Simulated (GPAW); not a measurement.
# 2H-NbSSe monolayer in an electric field

How does 2H-NbSSe monolayer screen a perpendicular field?

Method: GPAW, PAW setups; layer in a repeated cell with vacuum, relaxation of atoms and in-plane cell, in the first sound run; inputs show where later runs differ, in GPAW 26.7.0.

### Step 1. Starting point

The cell holds 3 atoms: 1 Se, 1 Nb and 1 S. Cell: a = 3.405 Å, b = 3.405 Å, c = 17.463 Å, α = 90.0°, β = 90.0°, γ = 120.0°. Vacuum lies along c.

### Step 2. Relaxation

The atoms are relaxed first, since the surface dipole, and with it the work function, follows the positions of the outer layers.

Contents of run.py:

```python
import json
import numpy as np
from ase import Atoms
from ase.filters import FrechetCellFilter
from ase.optimize import BFGS
from gpaw import GPAW, PW

slab = Atoms(
    ['Se', 'Nb', 'S'],
    positions=[
        [-0.00000, 1.96588, 7.00000],
        [0.00000, 0.00000, 8.84492],
        [-0.00000, 1.96588, 10.46277]],
    cell=[[3.405, 0.0, 0.0], [-1.7025, 2.94882, 0.0], [0.0, 0.0, 17.4628]],
    pbc=[True, True, True])

slab.calc = GPAW(mode=PW(600), xc='PBE', kpts={'size': (9, 9, 1), 'gamma': True},
                 occupations={'name': 'fermi-dirac', 'width': 0.05}, nbands='160%',
                 convergence={'density': 1e-05}, maxiter=200,
                 symmetry={'tolerance': 1e-3}, txt='slab.txt')
result = {}
# The in-plane cell is free; stress needs a cell that repeats along all three vectors
path = []
opt = BFGS(FrechetCellFilter(slab, mask=[1, 1, 0, 0, 0, 1]), maxstep=0.2)
opt.attach(lambda: path.append((slab.get_potential_energy(), slab.positions.tolist(), slab.get_forces().tolist())))
result['relaxed'] = bool(opt.run(fmax=0.02, steps=45))
result['path'] = path
result['cell'] = slab.cell.tolist()
print('in-plane lattice', slab.cell.cellpar().round(4)[[0, 1, 5]])
energy = slab.get_potential_energy()
fermi = slab.calc.get_fermi_level()
v = slab.calc.get_electrostatic_potential().mean((0, 1)) - fermi
n = slab.calc.get_pseudo_density().mean((0, 1))
L = slab.cell[2, 2]
z = np.arange(len(v)) * L / len(v)
low, high = slab.positions[:, 2].min(), slab.positions[:, 2].max()
below, above = np.interp([low - 4.8, high + 4.8], z, v)
slopes = [np.interp(x, z, np.gradient(v, z)) for x in (low - 4.8, high + 4.8)]
eps = np.array([[slab.calc.get_eigenvalues(k, s) for k in range(len(slab.calc.get_ibz_k_points()))]
                for s in range(slab.calc.get_number_of_spins())]) - fermi
top, bottom = eps[eps < 0].max(), eps[eps > 0].min()
dipole = slab.get_dipole_moment()[2]
print(f'energy {energy:.4f} eV, Fermi level {fermi:.4f} eV, dipole {dipole:.5f} e A')
print(f'potential 4.8 A off the faces, from the Fermi level: lower {below:.4f} eV, upper {above:.4f} eV')
print(f'slope of the potential there: lower {slopes[0]:.5f}, upper {slopes[1]:.5f} eV/A')
print(f'nearest levels on the mesh: {top:.4f} and {bottom:.4f} eV')
print('magnetic moment', round(slab.get_magnetic_moment(), 3))
result.update(energy=energy, fermi=fermi, dipole=dipole, below=below, above=above, slopes=slopes, edges=[top, bottom],
              z=z.tolist(), v=v.tolist(), n=n.tolist(), positions=slab.positions.tolist(),
              forces=slab.get_forces(apply_constraint=False).tolist(), moments=slab.get_magnetic_moments().tolist())
json.dump(result, open('result.json', 'w'))
```

Command:

```bash
OMP_NUM_THREADS=1 OPENBLAS_NUM_THREADS=1 python run.py
```

Log:

```text
Step          Energy          fmax
BFGS:    0      -20.673221        1.529616
BFGS:    1      -20.738592        1.239967
BFGS:    2      -20.844078        0.393013
BFGS:    3      -20.849175        0.242530
BFGS:    4      -20.851869        0.177706
BFGS:    5      -20.857771        0.088418
BFGS:    6      -20.858165        0.032656
BFGS:    7      -20.858201        0.014109
in-plane lattice [  3.4105   3.4105 120.    ]
energy -20.8481 eV, Fermi level -1.2860 eV, dipole -0.01812 e A
potential 4.8 A off the faces, from the Fermi level: lower 5.7011 eV, upper 5.7878 eV
slope of the potential there: lower -0.01881, upper -0.01864 eV/A
nearest levels on the mesh: -0.0878 and 0.0593 eV
magnetic moment 0.0
```

Wall time 3 min (1 thread of Arm Neoverse V1, shared host); peak memory 0.3 GiB.

This step gave:

* dipole along the normal: -0.01812 e·Å
* levels nearest the Fermi level on the mesh: -0.08779, 0.05925 eV from the Fermi level

The electrostatic potential energy of an electron (without an applied field's), less the Fermi level, planar mean by z:

| z (Å) | electrostatic potential energy of an electron (without an applied field's), less the Fermi level, planar mean (eV) |
| --- | --- |
| 0 | 5.74 |
| 1 | 5.73 |
| 2 | 5.71 |
| 3 | 5.69 |
| 4 | 5.67 |
| 5 | 5.56 |
| 6 | 3.84 |
| 7 | -16.9 |
| 8 | -4.24 |
| 9 | -17.9 |
| 10 | -9.57 |
| 11 | 0.349 |
| 12 | 5.61 |
| 13 | 5.82 |
| 14 | 5.81 |
| 15 | 5.79 |
| 16 | 5.77 |
| 17 | 5.75 |

Pseudo valence density, planar mean against z:

| z (Å) | pseudo valence density, planar mean (e/Å³) |
| --- | --- |
| 0.00 | 0 |
| 0.52 | 0 |
| 0.87 | 0 |
| 1.40 | 0 |
| 1.92 | 0 |
| 2.27 | 0 |
| 2.79 | 6.9e-6 |
| 3.32 | 2.8e-5 |
| 3.67 | 7.9e-5 |
| 4.19 | 3.8e-4 |
| 4.71 | 0.00182 |
| 5.06 | 0.00525 |
| 5.59 | 0.0261 |
| 6.11 | 0.120 |
| 6.46 | 0.272 |
| 6.99 | 0.243 |
| 7.51 | 0.429 |
| 7.86 | 0.386 |
| 8.38 | 0.603 |
| 8.91 | 1.18 |
| 9.43 | 0.533 |
| 9.78 | 0.456 |
| 10.30 | 0.367 |
| 10.83 | 0.325 |
| 11.18 | 0.164 |
| 11.70 | 0.0346 |
| 12.22 | 0.00636 |
| 12.57 | 0.00207 |
| 13.10 | 3.9e-4 |
| 13.62 | 7.5e-5 |
| 13.97 | 2.5e-5 |
| 14.49 | 4.7e-6 |
| 15.02 | 1.4e-6 |
| 15.37 | 0 |
| 15.89 | 0 |
| 16.41 | 0 |
| 16.76 | 0 |
| 17.29 | 0 |

The relaxation lowered the energy of the cell by 0.188 eV (energies extrapolated to zero smearing; the optimiser's log prints free energies). The largest force left on a free atom is 0.014 eV/Å.

### Step 3. The slab's potential

With the geometry fixed, the planar mean of the potential gives the vacuum level on each side.

This step: GPAW, PAW setups; slab in vacuum (GPAW 26.7.0).

The cell differs from the one that the last finished run ended in (c 17.463 → 17.228 Å).

Changes to run.py since step 2:

```diff
@@ -3,4 +3,2 @@
 from ase import Atoms
-from ase.filters import FrechetCellFilter
-from ase.optimize import BFGS
 from gpaw import GPAW, PW
@@ -10,21 +8,14 @@
     positions=[
-        [-0.00000, 1.96588, 7.00000],
-        [0.00000, 0.00000, 8.84492],
-        [-0.00000, 1.96588, 10.46277]],
-    cell=[[3.405, 0.0, 0.0], [-1.7025, 2.94882, 0.0], [0.0, 0.0, 17.4628]],
-    pbc=[True, True, True])
+        [-0.00000, 1.96903, 7.00000],
+        [-0.00000, -0.00000, 8.72835],
+        [-0.00000, 1.96903, 10.22757]],
+    cell=[[3.41046, -0.0, 0.0], [-1.70523, 2.95355, 0.0], [0.0, 0.0, 17.2276]],
+    pbc=[True, True, False])
 
-slab.calc = GPAW(mode=PW(600), xc='PBE', kpts={'size': (9, 9, 1), 'gamma': True},
+slab.calc = GPAW(mode=PW(400), xc='PBE', kpts={'size': (9, 9, 1), 'gamma': True},
                  occupations={'name': 'fermi-dirac', 'width': 0.05}, nbands='160%',
                  convergence={'density': 1e-05}, maxiter=200,
+                 poissonsolver={'dipolelayer': 'xy'},
                  symmetry={'tolerance': 1e-3}, txt='slab.txt')
 result = {}
-# The in-plane cell is free; stress needs a cell that repeats along all three vectors
-path = []
-opt = BFGS(FrechetCellFilter(slab, mask=[1, 1, 0, 0, 0, 1]), maxstep=0.2)
-opt.attach(lambda: path.append((slab.get_potential_energy(), slab.positions.tolist(), slab.get_forces().tolist())))
-result['relaxed'] = bool(opt.run(fmax=0.02, steps=45))
-result['path'] = path
-result['cell'] = slab.cell.tolist()
-print('in-plane lattice', slab.cell.cellpar().round(4)[[0, 1, 5]])
 energy = slab.get_potential_energy()
```

Log:

```text
energy -20.8141 eV, Fermi level -1.2267 eV, dipole -0.01259 e A
potential 4.8 A off the faces, from the Fermi level: lower 5.6333 eV, upper 5.8603 eV
slope of the potential there: lower -0.00013, upper 0.00005 eV/A
nearest levels on the mesh: -0.0880 and 0.0592 eV
magnetic moment 0.0
```

It took 14 s on 1 thread; peak memory 0.17 GiB.

This step gave:

| Property | Result |
| --- | --- |
| dipole along the normal | -0.01259 e·Å |
| levels nearest the Fermi level on the mesh | -0.08801, 0.05924 eV from the Fermi level |
| upper work function | 5.860 eV |
| lower work function | 5.633 eV |

The electrostatic potential energy of an electron (without an applied field's), less the Fermi level, planar mean by z:

| z (Å) | electrostatic potential energy of an electron (without an applied field's), less the Fermi level, planar mean (eV) |
| --- | --- |
| 0.0 | 5.75 |
| 0.5 | 5.63 |
| 1.0 | 5.63 |
| 1.5 | 5.63 |
| 2.0 | 5.63 |
| 2.5 | 5.63 |
| 3.0 | 5.63 |
| 3.5 | 5.63 |
| 4.0 | 5.63 |
| 4.5 | 5.61 |
| 5.0 | 5.51 |
| 5.5 | 5.07 |
| 6.0 | 3.07 |
| 6.5 | -5.03 |
| 7.0 | -18.4 |
| 7.5 | -7.09 |
| 8.0 | -5.36 |
| 8.5 | -16.5 |
| 9.0 | -15.6 |
| 9.5 | -6.09 |
| 10.0 | -12.4 |
| 10.5 | -9.55 |
| 11.0 | 1.98 |
| 11.5 | 5.07 |
| 12.0 | 5.70 |
| 12.5 | 5.83 |
| 13.0 | 5.85 |
| 13.5 | 5.86 |
| 14.0 | 5.86 |
| 14.5 | 5.86 |
| 15.0 | 5.86 |
| 15.5 | 5.86 |
| 16.0 | 5.86 |
| 16.5 | 5.86 |
| 17.0 | 5.82 |

The pseudo valence density, planar mean by z:

| z (Å) | pseudo valence density, planar mean (e/Å³) |
| --- | --- |
| 0.00 | 0 |
| 0.43 | 0 |
| 0.86 | 0 |
| 1.29 | 0 |
| 1.94 | 2.0e-6 |
| 2.37 | 4.1e-6 |
| 2.80 | 1.1e-5 |
| 3.23 | 3.4e-5 |
| 3.66 | 1.2e-4 |
| 4.09 | 4.1e-4 |
| 4.52 | 0.00146 |
| 4.95 | 0.00538 |
| 5.60 | 0.0384 |
| 6.03 | 0.131 |
| 6.46 | 0.327 |
| 6.89 | 0.229 |
| 7.32 | 0.408 |
| 7.75 | 0.385 |
| 8.18 | 0.514 |
| 8.83 | 1.15 |
| 9.26 | 0.573 |
| 9.69 | 0.457 |
| 10.12 | 0.390 |
| 10.55 | 0.369 |
| 10.98 | 0.198 |
| 11.41 | 0.0589 |
| 12.06 | 0.00740 |
| 12.49 | 0.00184 |
| 12.92 | 4.7e-4 |
| 13.35 | 1.2e-4 |
| 13.78 | 3.1e-5 |
| 14.21 | 8.4e-6 |
| 14.64 | 2.4e-6 |
| 15.07 | 0 |
| 15.72 | 0 |
| 16.15 | 0 |
| 16.58 | 0 |
| 17.01 | 0 |

The potential is flat to 1.3e-4 eV/Å where it is read, so the vacuum is wide enough.

### Step 4. Field on

A uniform field along the normal polarises the slab; the atoms stay fixed, so this is the electronic response alone.

Changes to run.py since step 3:

```diff
@@ -4,2 +4,3 @@
 from gpaw import GPAW, PW
+from gpaw.external import ConstantElectricField
 
@@ -18,2 +19,3 @@
                  poissonsolver={'dipolelayer': 'xy'},
+                 external=ConstantElectricField(-0.2, [0, 0, 1]),
                  symmetry={'tolerance': 1e-3}, txt='slab.txt')
```

Log:

```text
energy -20.8226 eV, Fermi level -1.2218 eV, dipole -0.07192 e A
potential 4.8 A off the faces, from the Fermi level: lower 5.0919 eV, upper 6.3840 eV
slope of the potential there: lower -0.00010, upper 0.00008 eV/A
nearest levels on the mesh: -0.0864 and 0.0602 eV
magnetic moment 0.0
```

It took 39 s on 1 thread; peak memory 0.24 GiB.

Numbers from this step:

```
dipole along the normal                                         : -0.07192 e·Å
levels nearest the Fermi level on the mesh                      : -0.08640, 0.06022 eV from the Fermi level
potential below the slab, the applied field's own ramp left out : 5.092 eV from the Fermi level
potential above the slab, the applied field's own ramp left out : 6.384 eV from the Fermi level
```

Electrostatic potential energy of an electron (without an applied field's), less the Fermi level, planar mean against z:

| z (Å) | electrostatic potential energy of an electron (without an applied field's), less the Fermi level, planar mean (eV) |
| --- | --- |
| 0.0 | 5.74 |
| 0.5 | 5.09 |
| 1.0 | 5.09 |
| 1.5 | 5.09 |
| 2.0 | 5.09 |
| 2.5 | 5.09 |
| 3.0 | 5.09 |
| 3.5 | 5.09 |
| 4.0 | 5.09 |
| 4.5 | 5.07 |
| 5.0 | 4.98 |
| 5.5 | 4.56 |
| 6.0 | 2.60 |
| 6.5 | -5.43 |
| 7.0 | -18.7 |
| 7.5 | -7.30 |
| 8.0 | -5.48 |
| 8.5 | -16.5 |
| 9.0 | -15.5 |
| 9.5 | -5.92 |
| 10.0 | -12.2 |
| 10.5 | -9.18 |
| 11.0 | 2.43 |
| 11.5 | 5.56 |
| 12.0 | 6.21 |
| 12.5 | 6.35 |
| 13.0 | 6.38 |
| 13.5 | 6.38 |
| 14.0 | 6.38 |
| 14.5 | 6.38 |
| 15.0 | 6.38 |
| 15.5 | 6.38 |
| 16.0 | 6.38 |
| 16.5 | 6.38 |
| 17.0 | 6.15 |

The dipole is now -0.0719 e Å, against -0.013 in the run without a field.

### Step 5. Field on

Changes to run.py since step 4:

```diff
@@ -19,3 +19,3 @@
                  poissonsolver={'dipolelayer': 'xy'},
-                 external=ConstantElectricField(-0.2, [0, 0, 1]),
+                 external=ConstantElectricField(-0.1, [0, 0, 1]),
                  symmetry={'tolerance': 1e-3}, txt='slab.txt')
```

Log:

```text
energy -20.8168 eV, Fermi level -1.2239 eV, dipole -0.04228 e A
potential 4.8 A off the faces, from the Fermi level: lower 5.3621 eV, upper 6.1216 eV
slope of the potential there: lower -0.00012, upper 0.00007 eV/A
nearest levels on the mesh: -0.0872 and 0.0597 eV
magnetic moment 0.0
```

Wall time 39 s (1 thread); peak memory 0.24 GiB.

Numbers from this step:

```
dipole along the normal                                         : -0.04228 e·Å
levels nearest the Fermi level on the mesh                      : -0.08719, 0.05972 eV from the Fermi level
potential below the slab, the applied field's own ramp left out : 5.362 eV from the Fermi level
potential above the slab, the applied field's own ramp left out : 6.122 eV from the Fermi level
```

The electrostatic potential energy of an electron (without an applied field's), less the Fermi level, planar mean by z:

z (Å), electrostatic potential energy of an electron (without an applied field's), less the Fermi level, planar mean (eV) and a bar from the least value:
```
        0        5.7 ##############################
        1        5.4 #############################
        2        5.4 #############################
        3        5.4 #############################
        4        5.4 #############################
        5        5.2 #############################
        6        2.8 ##########################
        7      -18.6 
        8       -5.4 ################
        9      -15.5 ####
       10      -12.3 ########
       11        2.2 #########################
       12        6.0 ##############################
       13        6.1 ##############################
       14        6.1 ##############################
       15        6.1 ##############################
       16        6.1 ##############################
       17        6.0 ##############################
```

The dipole is now -0.0423 e Å, against -0.013 in the run without a field.

### Step 6. In a field

Changes to run.py since step 5:

```diff
@@ -19,3 +19,3 @@
                  poissonsolver={'dipolelayer': 'xy'},
-                 external=ConstantElectricField(-0.1, [0, 0, 1]),
+                 external=ConstantElectricField(-0.05, [0, 0, 1]),
                  symmetry={'tolerance': 1e-3}, txt='slab.txt')
```

Log:

```text
energy -20.8151 eV, Fermi level -1.2252 eV, dipole -0.02745 e A
potential 4.8 A off the faces, from the Fermi level: lower 5.4976 eV, upper 5.9908 eV
slope of the potential there: lower -0.00012, upper 0.00006 eV/A
nearest levels on the mesh: -0.0876 and 0.0595 eV
magnetic moment 0.0
```

The job ended after 39 s (1 thread; peak memory 0.24 GiB).

The electrostatic potential energy of an electron (without an applied field's), less the Fermi level, planar mean by z:

| z (Å) | electrostatic potential energy of an electron (without an applied field's), less the Fermi level, planar mean (eV) |
| --- | --- |
| 0.0 | 5.74 |
| 0.5 | 5.50 |
| 1.0 | 5.50 |
| 1.5 | 5.50 |
| 2.0 | 5.50 |
| 2.5 | 5.50 |
| 3.0 | 5.50 |
| 3.5 | 5.50 |
| 4.0 | 5.49 |
| 4.5 | 5.47 |
| 5.0 | 5.37 |
| 5.5 | 4.94 |
| 6.0 | 2.95 |
| 6.5 | -5.13 |
| 7.0 | -18.5 |
| 7.5 | -7.14 |
| 8.0 | -5.39 |
| 8.5 | -16.5 |
| 9.0 | -15.6 |
| 9.5 | -6.05 |
| 10.0 | -12.4 |
| 10.5 | -9.46 |
| 11.0 | 2.09 |
| 11.5 | 5.19 |
| 12.0 | 5.83 |
| 12.5 | 5.96 |
| 13.0 | 5.98 |
| 13.5 | 5.99 |
| 14.0 | 5.99 |
| 14.5 | 5.99 |
| 15.0 | 5.99 |
| 15.5 | 5.99 |
| 16.0 | 5.99 |
| 16.5 | 5.99 |
| 17.0 | 5.90 |

### Step 7. In a field

Changes to run.py since step 6:

```diff
@@ -19,3 +19,3 @@
                  poissonsolver={'dipolelayer': 'xy'},
-                 external=ConstantElectricField(-0.05, [0, 0, 1]),
+                 external=ConstantElectricField(0.05, [0, 0, 1]),
                  symmetry={'tolerance': 1e-3}, txt='slab.txt')
```

Log:

```text
energy -20.8138 eV, Fermi level -1.2283 eV, dipole 0.00220 e A
potential 4.8 A off the faces, from the Fermi level: lower 5.7694 eV, upper 5.7300 eV
slope of the potential there: lower -0.00014, upper 0.00005 eV/A
nearest levels on the mesh: -0.0884 and 0.0590 eV
magnetic moment 0.0
```

It took 39 s on 1 thread; peak memory 0.24 GiB.

### Step 8. In a field

Changes to run.py since step 7:

```diff
@@ -19,3 +19,3 @@
                  poissonsolver={'dipolelayer': 'xy'},
-                 external=ConstantElectricField(0.05, [0, 0, 1]),
+                 external=ConstantElectricField(0.1, [0, 0, 1]),
                  symmetry={'tolerance': 1e-3}, txt='slab.txt')
```

Log:

```text
energy -20.8143 eV, Fermi level -1.2302 eV, dipole 0.01702 e A
potential 4.8 A off the faces, from the Fermi level: lower 5.9057 eV, upper 5.6001 eV
slope of the potential there: lower -0.00016, upper 0.00005 eV/A
nearest levels on the mesh: -0.0889 and 0.0587 eV
magnetic moment 0.0
```

Wall time 39 s (1 thread); peak memory 0.24 GiB.

The dipole is now 0.0170 e Å, against -0.013 in the run without a field.

### Step 9. In a field

Changes to run.py since step 8:

```diff
@@ -19,3 +19,3 @@
                  poissonsolver={'dipolelayer': 'xy'},
-                 external=ConstantElectricField(0.1, [0, 0, 1]),
+                 external=ConstantElectricField(0.2, [0, 0, 1]),
                  symmetry={'tolerance': 1e-3}, txt='slab.txt')
```

Log:

```text
energy -20.8174 eV, Fermi level -1.2343 eV, dipole 0.04669 e A
potential 4.8 A off the faces, from the Fermi level: lower 6.1793 eV, upper 5.3407 eV
slope of the potential there: lower -0.00018, upper 0.00004 eV/A
nearest levels on the mesh: -0.0897 and 0.0583 eV
magnetic moment 0.0
```

Run time: 39 s. Hardware: 1 thread; peak memory 0.24 GiB.

The dipole is now 0.0467 e Å, against -0.013 in the run without a field.

### Step 10. Field on

Changes to run.py since step 9:

```diff
@@ -19,3 +19,3 @@
                  poissonsolver={'dipolelayer': 'xy'},
-                 external=ConstantElectricField(0.2, [0, 0, 1]),
+                 external=ConstantElectricField(0.3, [0, 0, 1]),
                  symmetry={'tolerance': 1e-3}, txt='slab.txt')
```

Log:

```text
energy -20.8236 eV, Fermi level -1.2391 eV, dipole 0.07638 e A
potential 4.8 A off the faces, from the Fermi level: lower 6.4543 eV, upper 5.0823 eV
slope of the potential there: lower -0.00022, upper 0.00004 eV/A
nearest levels on the mesh: -0.0906 and 0.0578 eV
magnetic moment 0.0
```

Elapsed: 40 s, on 1 thread; peak memory 0.24 GiB.

Table of electrostatic potential energy of an electron (without an applied field's), less the Fermi level, planar mean by z:

z (Å), electrostatic potential energy of an electron (without an applied field's), less the Fermi level, planar mean (eV) and a bar from the least value:
```
        0        5.8 #############################
        1        6.5 ##############################
        2        6.5 ##############################
        3        6.5 ##############################
        4        6.4 ##############################
        5        6.3 ##############################
        6        3.8 ###########################
        7      -18.0 
        8       -5.2 ################
        9      -15.7 ###
       10      -12.8 ######
       11        1.3 ########################
       12        4.9 ############################
       13        5.1 ############################
       14        5.1 ############################
       15        5.1 ############################
       16        5.1 ############################
       17        5.3 #############################
```

The dipole is now 0.0764 e Å, against -0.013 in the run without a field.

### Step 11. The series

The members are put on one axis.

This step: induced dipole against applied field (GPAW 26.7.0).

Table of dipole along the normal by field:

| field (V/Å) | dipole along the normal (e·Å) |
| --- | --- |
| -0.200 | -0.0719 |
| -0.100 | -0.0423 |
| -0.050 | -0.0275 |
| 0.000 | -0.0126 |
| 0.050 | 0.00220 |
| 0.100 | 0.0170 |
| 0.200 | 0.0467 |
| 0.300 | 0.0764 |

### Step 12. Summary of results

```
work function, upper and lower face            : 5.860 and 5.633 eV
dipole along the normal                        : -0.0126 e Å
induced dipole per field                       : 0.297 e Å per V/Å
out-of-plane polarisability per area, α/(ε0 A) : 5.33 Å
```

What this shows: The field induces 0.297 e Å per V/Å, a polarisable thickness α/(ε0 A) of 5.33 Å beside 3.23 Å between the outermost nuclei. A perfect conductor would give the distance between its two image planes; a dielectric of thickness t gives t(1 - 1/ε). The two faces differ by 0.23 eV, the step that the slab's dipole makes (e p/(ε0 A) gives 0.23 eV), so the dipole layer is needed. The induced dipole is linear in the field over this range. The relaxation of atoms and cell ran in a fully periodic cell without the dipole layer, so the atoms of this polar layer felt a small spurious field. The cell holds an odd number of electrons, so without spin polarisation it must come out metallic and without a moment, whatever its true state. The layer's cell and atoms come from the relaxation; spin-orbit coupling and temperature are left out.

[Logs are printed without paths, hosts, clocks, repeated set-up lines and the standing remarks that a program may print on its own settings, such as how far it seeks lower states.]

[Hosts, paths, dates, database ids (printed as entryN), source tags and the programs' standing remarks are cut or masked in the printed files.]
